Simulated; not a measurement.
# InP monolayer: modes against uniaxial strain along a, the zigzag direction, with the width clamped, part 2 of 2

Aim: how do the optical modes of InP monolayer shift and split under this strain?

DFT PBE, scalar-relativistic, plane waves, PAW; PAW set soft_1.

So far, highest optical mode at the zone centre (no LO-TO term) (cm⁻¹): step 4 (modes at rest) 333; step 6 (strain 5 %) 310.

**7. Relaxation of a member: uniaxial strain of -3 % along a, the zigzag direction, with the width clamped**

The cell takes a uniaxial strain of -3 % along a, the zigzag direction, with the width clamped. The cell is held, and the atoms relax in it.

The input, input.yaml:

```yaml
crystal:
  lattice:
    - [4.0958058668, 0.0, 0.0]
    - [-2.0479029334, 3.6567751851, 0.0]
    - [0.0, 0.0, 24.8]
  atoms:
    - { symbol: In, position: [0.334642064, 0.6692841281, 0.4138853925] }
    - { symbol: P, position: [0.665357936, 0.3307158719, 0.3925662204] }
  periodic: [true, true, false]
kpoints:
  mp_grid: { grid: [9, 9, 1] }
hamiltonian:
  xc: pbe
  pseudopotentials: { kind: paw, paw: { folder: soft_1 } }
scf:
  occupations: { method: gaussian, width: 0.02 }
output:
  forces: true
  stress: true
  eigenvalues: true
relax:
  adjacent_minimum: "off"
  f_tol: 0.001
  max_steps: 60
```

Started as:

```bash
> dft run input.yaml --threads 4 --pin off --max-ram 16384MiB --backend cpu --events-out ev --progress --plain --runs-dir out
```

It took 13 s on 4 threads of Arm Neoverse V2, shared host; peak memory 0.63 GiB.

Relaxation path:

| step | energy less that of the first step (eV) | largest force component (eV/Å) |
| --- | --- | --- |
| 1 | 0.0000 | 0.1111 |
| 2 | -0.0009 | 0.0152 |
| 3 | -0.0009 | 0.0014 |
| 4 | -0.0009 | 0.0000 |

Forces are held to the 2 operations that the run works with; a distortion that breaks them can't arise in this run.

The atoms that moved most (Å):

| atom | dx | dy | dz | length |
| --- | --- | --- | --- | --- |
| In1 | 0.000 | 0.005 | 0.010 | 0.011 |
| P2 | 0.000 | -0.005 | -0.010 | 0.011 |

The relaxed structure:

```cif
data_structure
_symmetry_space_group_name_H-M 'P 1'
_symmetry_Int_Tables_number 1
_cell_length_a 4.0958
_cell_length_b 4.1912
_cell_length_c 24.8000
_cell_angle_alpha 90.000
_cell_angle_beta 90.000
_cell_angle_gamma 119.250
_cell_volume 371.44
loop_
_atom_site_label
_atom_site_type_symbol
_atom_site_fract_x
_atom_site_fract_y
_atom_site_fract_z
_atom_site_occupancy
In1 In 0.33533 0.67065 0.41430 1
P2 P 0.66467 0.32935 0.39215 1
```

Numbers from this step:

| Property | Result |
| --- | --- |
| gap on the k-mesh | 1.309 eV |
| area per atom | 7.489 Å² |

The largest force component left is 0.022 meV/Å.

**8. Modes of this member: uniaxial strain of -3 % along a, the zigzag direction, with the width clamped**

The zone-centre modes follow for uniaxial strain of -3 % along a, the zigzag direction, with the width clamped.

input.yaml, the sections that differ from step 7:

```yaml
crystal:
  lattice:
    - [4.0958058668, 0.0, 0.0]
    - [-2.0479029334, 3.6567751851, 0.0]
    - [0.0, 0.0, 24.8]
  atoms:
    - { symbol: In, position: [0.3353274064, 0.6706548128, 0.4142979084] }
    - { symbol: P, position: [0.6646725936, 0.3293451872, 0.3921537045] }
  periodic: [true, true, false]
scf:
  occupations: { method: fixed }
output:
  eigenvalues: true
phonons:
  method: dfpt
# kpoints, hamiltonian: as in step 7
# relax: removed
```

Elapsed: 20 s, on 4 threads; peak memory 0.96 GiB.

This step gave:

* sum-rule residual before enforcement: 1.18e-4 eV/Å²
* highest optical mode at the zone centre (no LO-TO term): 347.7 cm⁻¹
* lowest optical zone-centre mode: 143.3 cm⁻¹

Without the LO-TO term. Patterns of degenerate modes are one choice out of their space. The modes at Γ (shares of kinetic energy by element, %):

| mode | frequency (cm⁻¹) | symmetry | In % | P % |
| --- | --- | --- | --- | --- |
| 1 | 0.0 | acoustic | 79 | 21 |
| 2 | 0.0 | acoustic | 79 | 21 |
| 3 | 0.0 | acoustic | 79 | 21 |
| 4 | 143.3 | A' | 21 | 79 |
| 5 | 346.1 | A'' | 21 | 79 |
| 6 | 347.7 | A' | 21 | 79 |

The lowest optical mode is real, 143 cm⁻¹, and the highest lies at 347.7 cm⁻¹.

Between step 4 and this run (strain -3 %) the value for the highest optical mode at the zone centre (no LO-TO term) moves from 333 cm⁻¹ to 348 cm⁻¹ (+4 %).

**9. All members side by side**

The members are set side by side, also those not shown above.

Energies are extrapolated to zero smearing, and E0 is that at rest; the cell is clamped and the atoms are relaxed. State of the crystal along the series:

| strain (%) | E - E0 (meV/atom) | gap on mesh (eV) |
| --- | --- | --- |
| -3 | 10.39 | 1.309 |
| -2 | 4.586 | 1.272 |
| -1 | 1.137 | 1.155 |
| 0 | 0 | 1.036 |
| 1 | 1.118 | 0.9174 |
| 2 | 4.43 | 0.7996 |
| 3 | 9.86 | 0.684 |
| 4 | 17.33 | 0.573 |
| 5 | 26.74 | 0.4646 |

Optical modes are counted from below at rest and tracked from member to member by their patterns, and modes that stay within 0.3 cm⁻¹ of each other stand once; labels, where given, are those at rest, then, where named, those of the strained cell; the cell is clamped and the atoms are relaxed. Optical modes along the series:

| strain (%) | optical mode 1 A1 to A' (cm⁻¹) | optical mode 2 E to A'' single part (cm⁻¹) | optical mode 3 E to A' single part (cm⁻¹) |
| --- | --- | --- | --- |
| -3 | 143.3 | 346.1 | 347.7 |
| -2 | 138.5 | 342.6 | 343 |
| -1 | 134 | 338.4 | 338.3 |
| 0 | 129.9 | 333.5 | 333.5 |
| 1 | 126.1 | 327.9 | 328.6 |
| 2 | 122.7 | 321.6 | 323.8 |
| 3 | 119.8 | 314.6 | 319.1 |
| 4 | 117.7 | 307 | 314.2 |
| 5 | 115.8 | 298.9 | 309.5 |

Value and slope at zero strain of a cubic (a lower polynomial where under five rows exist) through the rows within 2 % of rest. Slopes at rest:

| mode | frequency (cm⁻¹) | shift per percent of strain (cm⁻¹) |
| --- | --- | --- |
| optical mode 1 A1 to A' | 129.9 | -3.98 |
| optical mode 2 E to A'' single part | 333.5 | -5.27 |
| optical mode 3 E to A' single part | 333.5 | -4.81 |

**10. What came out**

```json
{
 "members": "9",
 "highest optical mode at the zone centre (no LO-TO term), at rest": "333.5 cm⁻¹",
 "optical mode 1 A1 to A', shift per percent": "-3.98 cm⁻¹",
 "optical mode 2 E to A'' single part, shift per percent": "-5.27 cm⁻¹",
 "optical mode 3 E to A' single part, shift per percent": "-4.81 cm⁻¹"
}
```

What this shows: The strain lowers the symmetry: the level at 333.5 cm⁻¹ splits, into 298.9 and 309.5 cm⁻¹ at +5 %. The fastest shift in the table of slopes is -5.3 cm⁻¹ for each percent (optical mode 2 E to A'' single part). The width is clamped, so the contraction across the strain that a free sheet shows is left out. These are harmonic frequencies at zero temperature: anharmonic shifts, linewidths and thermal expansion are left out. The starting cell was built on a prototype and not taken from a measurement. Only the zone centre was solved, so an instability at another wavevector cannot show here. In a sheet the LO-TO splitting vanishes at the zone centre, so no such term is missing here.

[Logs are printed without paths, hosts, clocks, repeated set-up lines and the standing remarks that a program may print on its own settings, such as how far it seeks lower states.]

[Hosts, paths, dates, database ids (printed as entryN), source tags and the programs' standing remarks are cut or masked in the printed files.]
